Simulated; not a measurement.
# The stack of 1T-TaS2 under blue phosphorene, shifted by a third of the diagonal between two gates, part 2 of 2

How do the bands of the stack of 1T-TaS2 under blue phosphorene, shifted by a third of the diagonal follow a displacement field between two gates?

Plane-wave DFT, PBE-D3(BJ), built-in PAW (the session's first sound run).

So far. Step 6 (Gated layer, displacement field 2.17 V/nm): There is no gap.

### 7. Gated layer, displacement field 4.34 V/nm

Input file input.yaml:

```yaml
crystal:
  lattice:
    - [3.303061936, 0.0, 0.0]
    - [-1.651530968, 2.8605355469, 0.0]
    - [0.0, 0.0, 44.9647996122]
  atoms:
    - { symbol: S, position: [0.6666666667, 0.3333333333, 0.4203287941] }
    - { symbol: Ta, position: [0.0, 0.0, 0.4551741643] }
    - { symbol: S, position: [0.3333333333, 0.6666666667, 0.4897622627] }
    - { symbol: P, position: [0.0, 0.0, 0.5523588423] }
    - { symbol: P, position: [0.6666666667, 0.3333333333, 0.5796712059] }
  periodic: [true, true, false]
  symmetry: { detect: true }
kpoints:
  mp_grid: { grid: [48, 48, 1] }
  band_path:
    path: [[0, 0, 0], [0.5, 0, 0], [0.33333333, 0.33333333, 0], [0, 0, 0]]
    npoints: 16
hamiltonian:
  xc: pbe
  dispersion: d3bj
scf:
  occupations: { method: fermi_dirac, width: 0.02585 }
  convergence: { dr2_threshold: 1.0e-10 }
output:
  forces: true
  eigenvalues: true
  dos: { projected: true, e_range: [-3, 3], de: 0.01 }
  write_potential: true
  write_density: true
  volumetric_format: npy
  elf: true
external_charges:
  - { charge: 0, barrier: 10, axis: 3, height: 29.565, sigma: 0.25 }
  - { charge: -0.022676, axis: 3, height: 31.065, sigma: 0.5 }
  - { charge: 0, barrier: 10, axis: 3, height: 15.4, sigma: 0.25 }
  - { charge: 0.022676, axis: 3, height: 13.9, sigma: 0.5 }
```

Launch:

```console
> dft run input.yaml --threads 8 --pin off --max-ram 12288MiB --backend cpu --events-out ev --progress --plain --runs-dir out
```

It took 29 s on 8 threads of Intel Xeon 6975P-C (Granite Rapids), shared host; peak memory 2.2 GiB; 3.7 min of CPU time.

There is no gap.

### 8. The series together

This step: plane-wave DFT, PBE-D3(BJ), built-in PAW; response to a displacement field between two gates.

The potential behind each gate is read from every run and counted from the uncharged case.

This step gave:

| Item | Value |
| --- | --- |
| electrostatic distance between the gates | 8.132 Å |
| geometric distance between the gates | 17.16 Å |

Electron's potential behind the upper gate less behind the lower, less the value without field. The step of the electron's potential energy between the gates by displacement field D/eps0:

```tsv
displacement field D/eps0 (V/nm)	step of the electron's potential energy between the gates (eV)
0.00	0
0.54	0.443
1.09	0.885
2.17	1.77
4.34	3.53
```

By hand: 4.34 V/nm over the 17.16 Å between the sheets would give 7.45 V in vacuum; the run has 3.53 V, as over 8.13 Å.

### 9. A changed input

This step: plane-wave DFT, PBE-D3(BJ), built-in PAW, but for the change named below.

A run with a changed input: it repeats the earlier run at 0.543 V/nm with basis.ecutwfc to 400 eV, hamiltonian.xc from pbe to rpbe, scf.occupations.width from 0.02585 removed and scf.occupations.method from fermi_dirac to tetrahedron_uncorrected.

input.yaml, the sections that differ from step 7:

```yaml
hamiltonian:
  xc: rpbe
  dispersion: d3bj
scf:
  occupations: { method: tetrahedron_uncorrected }
  convergence: { dr2_threshold: 1.0e-10 }
output:
  forces: true
  eigenvalues: true
  write_potential: true
  write_density: true
  volumetric_format: npy
external_charges:
  - { charge: 0, barrier: 10, axis: 3, height: 29.565, sigma: 0.25 }
  - { charge: -0.002835, axis: 3, height: 31.065, sigma: 0.5 }
  - { charge: 0, barrier: 10, axis: 3, height: 15.4, sigma: 0.25 }
  - { charge: 0.002835, axis: 3, height: 13.9, sigma: 0.5 }
basis:
  ecutwfc: "400 eV"
# crystal, kpoints: as in step 7
```

Run time: 27 s. Hardware: 8 threads; peak memory 2 GiB.

Numbers from this step:

- potential beyond the upper barrier and gate, less the barrier, from the Fermi level: 5.121 eV

The electronic bands at the labelled points (eV, zero at the Fermi level):

```tsv
point	band 14	band 15	band 16	band 17	band 18	band 19	band 20	band 21
Γ	-1.40	-0.97	-0.60	-0.60	0.27	0.27	0.56	2.51
halfway	-2.70	-2.30	-1.86	-1.01	-0.51	1.13	1.80	1.86
M	-3.49	-3.06	-2.20	-1.84	-1.25	0.88	2.46	2.83
halfway	-3.57	-3.53	-2.95	-2.27	0.01	1.98	2.43	2.81
K	-3.75	-3.61	-2.85	-2.65	1.04	1.57	1.73	1.87
halfway	-3.31	-3.16	-2.12	-1.00	0.34	0.80	2.39	2.68
Γ	-1.40	-0.97	-0.60	-0.60	0.27	0.27	0.56	2.51
```

Force by atom:

```tsv
atom	x (eV/Å)	y (eV/Å)	z (eV/Å)	size
S1	0.000	0.000	0.548	0.548
Ta2	0.000	0.000	0.087	0.087
S3	0.000	0.000	-0.294	0.294
P4	0.000	0.000	-0.040	0.040
P5	0.000	0.000	-0.305	0.305
```

```tsv
quantity	this run	earlier run	difference
potential beyond the upper barrier and gate, less the barrier, from the Fermi level (eV)	5.121	5.213	-0.092
```

It moves by -0.092 eV.

Of the bands kept, 1 crosses the Fermi level on this path.

### 10. A changed input

This step: plane-wave DFT, PBE-D3(BJ), built-in PAW.

An input spoilt on purpose, to show how the run answers: it repeats the earlier run at 0.543 V/nm with scf.NELM to 60, and scf.max_iter set to 100.

Changes to input.yaml since step 9:

```diff
@@ -19,7 +19,9 @@
 hamiltonian:
-  xc: rpbe
+  xc: pbe
   dispersion: d3bj
 scf:
-  occupations: { method: tetrahedron_uncorrected }
+  occupations: { method: fermi_dirac, width: 0.02585 }
   convergence: { dr2_threshold: 1.0e-10 }
+  NELM: 60
+  max_iter: 100
 output:
@@ -35,3 +37 @@
   - { charge: 0.002835, axis: 3, height: 13.9, sigma: 0.5 }
-basis:
-  ecutwfc: "400 eV"
```

Run time: 0.02 s. Hardware: 8 threads; peak memory 0.031 GiB.

The input was rejected at the start.

The program's message: “Error: YAML parse error: error: line 25 column 3: unknown field `NELM`, expected one of max_iter, algorithm, n_extra_bands, self_checks, convergence, lower_state_search, omitted_lower_state_checks, lo …”

The fault put into the input: a keyword of another program.

### 11. Results

```
gap with uncharged gates                 : none
electrostatic distance between the gates : 8.13 Å
geometric distance between the gates     : 17.2 Å
gap at 4.34 V/nm                         : none
```

The stack has no gap, with or without a field of 4.3 V/nm. The layers screen the field: the voltage is that of a vacuum gap 9.0 Å narrower than the real distance. The gates are charged sheets behind model barriers, not atoms. Gaps are the smaller of those on the path and on the mesh; band edges between these points would make them smaller still. The first relaxation ran with spin and lost its moment, and the later runs have none; other magnetic states were not tried. Spin-orbit coupling is left out, which matters for the bands of elements this heavy.

[Logs are printed without paths, hosts, clocks, repeated set-up lines and the standing remarks that a program may print on its own settings, such as how far it seeks lower states.]

[Hosts, paths, dates, database ids (printed as entryN), source tags and the programs' standing remarks are cut or masked in the printed files.]

[Maps of the electrostatic potential energy from the program leave out the sawtooth potential of an applied field or a dipole correction, so their vacuum need not be flat; planar profiles and work functions include it.]
